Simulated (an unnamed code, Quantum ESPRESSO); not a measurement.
# Complex bands of SrHfO3, cubic perovskite type, lattice constant set to 3.915 Å, part 2 of 2

Aim: how fast states decay in the gap of SrHfO3, cubic perovskite type, lattice constant set to 3.915 Å.

Quantum ESPRESSO 7.5; plane-wave DFT, LDA, JTH PAW pseudopotentials; cross-check by the unnamed code with PAW datasets.

So far. Step 2 (SCF with pw.x): The run needed 11 iterations to bring the estimated error under 1e-09 Ry.

The structure was built from a prototype and need not be the compound's stable phase.

### Step 6. The same in the unnamed code

As a check, the same structure is run in the unnamed code.

Level of this step: plane-wave DFT, LDA, unnamed-code PAW (unnamed code).

Contents of input.yaml:

```yaml
crystal:
  lattice:
    - [3.915, 0.0, 0.0]
    - [0.0, 3.915, 0.0]
    - [0.0, 0.0, 3.915]
  atoms:
    - { symbol: Sr, position: [0.0, 0.0, 0.0] }
    - { symbol: O, position: [0.5, 0.5, 0.0] }
    - { symbol: Hf, position: [0.5, 0.5, 0.5] }
    - { symbol: O, position: [0.5, 0.0, 0.5] }
    - { symbol: O, position: [0.0, 0.5, 0.5] }
kpoints:
  mp_grid: { grid: [6, 6, 6] }
hamiltonian:
  xc: lda
scf:
  occupations: { method: fixed }
  convergence: { dr2_threshold: 1.0e-09 }
output:
  transmission:
    leads: [[0, 0]]
    kpoints: [[0, 0], [0.5, 0], [0.5, 0.5], [0.25, 0]]
    e_range: [-2.04, 4.93]
    de: 0.17
```

Run with:

```bash
$ dft run input.yaml --threads 2 --pin off --max-ram 4096MiB --backend cpu --events-out ev --progress --plain --runs-dir out
```

The job ended after 13 s (2 threads of Intel Xeon 6975P-C (Granite Rapids), shared host; peak memory 0.49 GiB; 17 s of CPU time).

Read from the output:

- free energy: -20595.9566 eV
- gap by band count: 3.678 eV
- symmetry operations: 48
- slowest decay at the grid energy nearest mid-gap: 0.2721 Å⁻¹
- peak of the smallest κ at the zone centre: 0.287 Å⁻¹
- energy of the peak at the zone centre: 2.21 eV
- peak of the smallest κ at (1/2, 0): 0.3246 Å⁻¹
- peak of the smallest κ at (1/4, 0): 0.3093 Å⁻¹
- valence top, on the run's zero: 13.08 eV

K across = (0, 0) in the cell's reciprocal vectors; values within 0.0025 1/Å of each other count once, columns are sorted by size at each energy, a dash where no further value was kept. Table of Im kz of the slowest decaying states by energy, zero at the highest filled level of the SCF mesh:

```
energy (eV)  decay 1 (Å⁻¹)  decay 2 (Å⁻¹)  decay 3 (Å⁻¹)
      -2.04          0.118          0.207          0.918
      -1.87          0.208          0.354          0.909
      -1.70          0.266          0.443          0.899
      -1.53          0.310          0.509          0.889
      -1.36          0.346          0.565          0.878
      -1.02          0.228          0.262          0.399
      -0.85          0.273          0.310          0.420
      -0.68          0.311          0.346          0.437
      -0.51          0.348          0.374          0.452
      -0.34          0.394          0.396          0.465
      -0.17          0.414          0.463          0.476
       0.00        0.00997         0.0317          0.429
       0.17         0.0954          0.244          0.440
       0.34          0.133          0.287          0.450
       0.68          0.182          0.319          0.463
       0.85          0.200          0.325          0.467
       1.02          0.216          0.328          0.470
       1.19          0.230          0.329          0.471
       1.36          0.243          0.327          0.471
       1.53          0.254          0.324          0.470
       1.70          0.263          0.318          0.467
       1.87          0.272          0.311          0.464
       2.04           0.28          0.303          0.459
       2.21          0.287          0.292          0.454
       2.55          0.266          0.299          0.439
       2.72          0.249          0.303          0.430
       2.89          0.230          0.307          0.419
       3.06          0.207          0.310          0.407
       3.23          0.179          0.312          0.394
       3.40          0.143          0.313          0.349
       3.57         0.0901          0.221          0.313
       3.74          0.311          0.343          0.396
       3.91          0.308          0.321          0.371
       4.25          0.266          0.288          0.311
       4.42         0.0205          0.231          0.256
       4.59          0.186          0.194          0.206
       4.76          0.121          0.133          0.250
       4.93          0.224          0.296          0.390
```

K across = (0, 0) in the cell's reciprocal vectors. The Re kz of states that move upwards by energy, zero at the highest filled level of the SCF mesh:

```
energy (eV)  channel 1 (Å⁻¹)  channel 2 (Å⁻¹)  channel 3 (Å⁻¹)  channel 4 (Å⁻¹)
      -2.04           -0.547           -0.458           -0.442           -0.442
      -1.70           -0.381           -0.329           -0.276           -0.276
      -1.53           -0.349           -0.223           -0.188           -0.188
      -1.19           -0.291                -                -                -
      -0.85           -0.235                -                -                -
      -0.68           -0.206                -                -                -
      -0.34           -0.141                -                -                -
      -0.17           -0.644           -0.644          -0.0975                -
       0.00                -                -                -                -
       0.17                -                -                -                -
       0.51                -                -                -                -
       0.68                -                -                -                -
       1.02                -                -                -                -
       1.36                -                -                -                -
       1.53                -                -                -                -
       1.87                -                -                -                -
       2.21                -                -                -                -
       2.38                -                -                -                -
       2.72                -                -                -                -
       3.06                -                -                -                -
       3.23                -                -                -                -
       3.57                -                -                -                -
       3.74           0.0698           0.0698            0.172                -
       4.08            0.182            0.182            0.462                -
       4.42            0.253            0.253                -                -
       4.59            0.284            0.284                -                -
       4.93           0.0818           0.0895            0.342            0.342
```

K across = (1/2, 0) in the cell's reciprocal vectors; values within 0.0025 1/Å of each other count once, columns are sorted by size at each energy, a dash where no further value was kept. The Im kz of the slowest decaying states by energy, zero at the highest filled level of the SCF mesh:

```
energy (eV)  decay 1 (Å⁻¹)  decay 2 (Å⁻¹)  decay 3 (Å⁻¹)
      -2.04          0.233          0.295          0.431
      -1.87          0.207          0.357          0.471
      -1.70          0.410          0.503          0.997
      -1.53          0.237          0.381          0.461
      -1.36          0.330          0.491          0.519
      -1.02          0.445          0.589          0.619
      -0.85          0.487          0.603          0.663
      -0.68          0.523          0.616          0.700
      -0.51         0.0927          0.554          0.627
      -0.34          0.582          0.636          0.758
      -0.17         0.0216         0.0543          0.193
       0.00         0.1000          0.226          0.331
       0.17          0.138          0.284          0.480
       0.34          0.165          0.316          0.561
       0.68          0.207          0.352          0.585
       0.85          0.223          0.362          0.594
       1.02          0.238          0.368          0.601
       1.19          0.251          0.372          0.606
       1.36          0.262          0.373          0.609
       1.53          0.273          0.373          0.612
       1.70          0.282          0.371          0.613
       1.87          0.291          0.368          0.614
       2.04          0.299          0.363          0.613
       2.21          0.306          0.357          0.612
       2.55          0.319          0.340          0.607
       2.72          0.325          0.330          0.604
       2.89          0.318          0.330          0.599
       3.06          0.305          0.334          0.594
       3.23          0.289          0.338          0.588
       3.40          0.272          0.342          0.582
       3.57          0.252          0.345          0.575
       3.74          0.228          0.348          0.566
       3.91          0.200          0.351          0.558
       4.25          0.119          0.355          0.537
       4.42          0.357          0.525          0.591
       4.59          0.358          0.512          0.581
       4.76          0.359          0.498          0.570
       4.93          0.360          0.483          0.559
```

K across = (1/2, 1/2) in the cell's reciprocal vectors; values within 0.0025 1/Å of each other count once, columns are sorted by size at each energy, a dash where no further value was kept. The Im kz of the slowest decaying states by energy, zero at the highest filled level of the SCF mesh:

```
energy (eV)  decay 1 (Å⁻¹)  decay 2 (Å⁻¹)  decay 3 (Å⁻¹)
      -2.04          0.177          0.571           1.07
      -1.87          0.135          0.585           1.07
      -1.53          0.610           1.07           1.11
      -1.36          0.621           1.07           1.07
      -1.02          0.641          0.954           1.07
      -0.85          0.649          0.881           1.07
      -0.68          0.658          0.788           1.07
      -0.34         0.0935          0.397          0.672
      -0.17         0.0501          0.132          0.176
       0.00          0.160          0.191          0.566
       0.17          0.183          0.261          0.690
       0.34          0.202          0.312          0.695
       0.68          0.234          0.387          0.703
       0.85          0.248          0.416          0.706
       1.02          0.260          0.440          0.710
       1.36          0.281          0.480          0.714
       1.53          0.290          0.496          0.716
       1.87          0.307          0.521          0.719
       2.04          0.314          0.530          0.720
       2.21          0.321          0.538          0.720
       2.55          0.332          0.549          0.719
       2.72          0.338          0.552          0.718
       3.06          0.347          0.553          0.715
       3.23          0.351          0.552          0.713
       3.57          0.357          0.545          0.707
       3.74          0.360           0.54          0.704
       3.91          0.363          0.533          0.700
       4.25          0.367          0.516          0.691
       4.42          0.368          0.505          0.686
       4.76          0.371          0.479          0.674
       4.93          0.371          0.463          0.662
```

K across = (1/4, 0) in the cell's reciprocal vectors; values within 0.0025 1/Å of each other count once, columns are sorted by size at each energy, a dash where no further value was kept. Im kz of the slowest decaying states against energy, zero at the highest filled level of the SCF mesh:

```
energy (eV)  decay 1 (Å⁻¹)  decay 2 (Å⁻¹)  decay 3 (Å⁻¹)
      -2.04          0.114          0.148          0.361
      -1.87         0.0258          0.122          0.147
      -1.53          0.211          0.303          0.534
      -1.36          0.351          0.356          0.543
      -1.02         0.0358          0.438          0.449
      -0.85          0.299          0.484          0.502
      -0.68          0.297          0.529          0.532
      -0.34          0.406          0.570          0.600
      -0.17          0.432          0.588          0.621
       0.00          0.084          0.199          0.451
       0.17          0.127          0.268          0.465
       0.34          0.157          0.302          0.476
       0.68          0.201          0.336          0.490
       0.85          0.218          0.344          0.495
       1.02          0.233          0.349          0.498
       1.36          0.258          0.351          0.500
       1.53          0.269          0.349          0.499
       1.87          0.287          0.340          0.495
       2.04          0.295          0.333          0.491
       2.21          0.303          0.325          0.486
       2.55          0.303          0.315          0.474
       2.72          0.289          0.321          0.466
       3.06          0.255          0.330          0.447
       3.23          0.234          0.334          0.436
       3.57          0.179          0.341          0.409
       3.74          0.141          0.344          0.393
       3.91         0.0814          0.346          0.376
       4.25          0.334          0.349          0.487
       4.42          0.309          0.350          0.460
       4.76          0.244          0.350          0.402
       4.93          0.199          0.349          0.369
```

### Step 7. The arithmetic

T falls as exp(−2κd). With κ = 0.275 1/Å, 10 Å of barrier pass exp(−2 × 0.275 × 10) = 0.0041 of that channel, interfaces aside.

### Step 8. Results

- gap on the SCF mesh: 3.81 eV
- smallest κ at mid-gap among the four k points, at the zone centre: 0.275 Å⁻¹
- peak of the smallest κ in the stop band at the zone centre: 0.293 Å⁻¹
- peak of the smallest κ in the stop band at (1/2, 0): 0.330 Å⁻¹
- peak of the smallest κ in the stop band at (1/4, 0): 0.315 Å⁻¹
- energy of the peak at the zone centre, over the highest filled level: 2.38 eV
- peak at the zone centre by the unnamed code: 0.287 Å⁻¹

With a gap of 3.81 eV on the mesh, the smallest κ at mid-gap among the four k points, at the zone centre is 0.275 Å⁻¹ (LDA, JTH PAW). For a barrier with the Fermi level at mid-gap the slowest state found, at the zone centre, loses a factor of ten in probability every 4.2 Å or so. Stop bands away from the zone centre are mostly wider than the gap, so their peaks can lie above the conduction bottom. At the zone centre pwcond's peak is 0.293 and the unnamed code's 0.287 1/Å, 2 % apart. A semilocal gap is too small, often by a third to a half and by more in narrow-gap crystals, so real barriers decay faster. Spin-orbit coupling is left out; depending on the atoms that carry the levels of interest, it can split and shift them by tenths of an eV to an eV or more.

[Logs are printed without paths, hosts, clocks, repeated set-up lines and the standing remarks that a program may print on its own settings, such as how far it seeks lower states.]

[Hosts, paths, dates, database ids (printed as entryN), source tags and the programs' standing remarks are cut or masked in the printed files.]

[Maps of the electrostatic potential energy from the unnamed code leave out the sawtooth potential of an applied field or a dipole correction, so their vacuum need not be flat; planar profiles and work functions include it.]
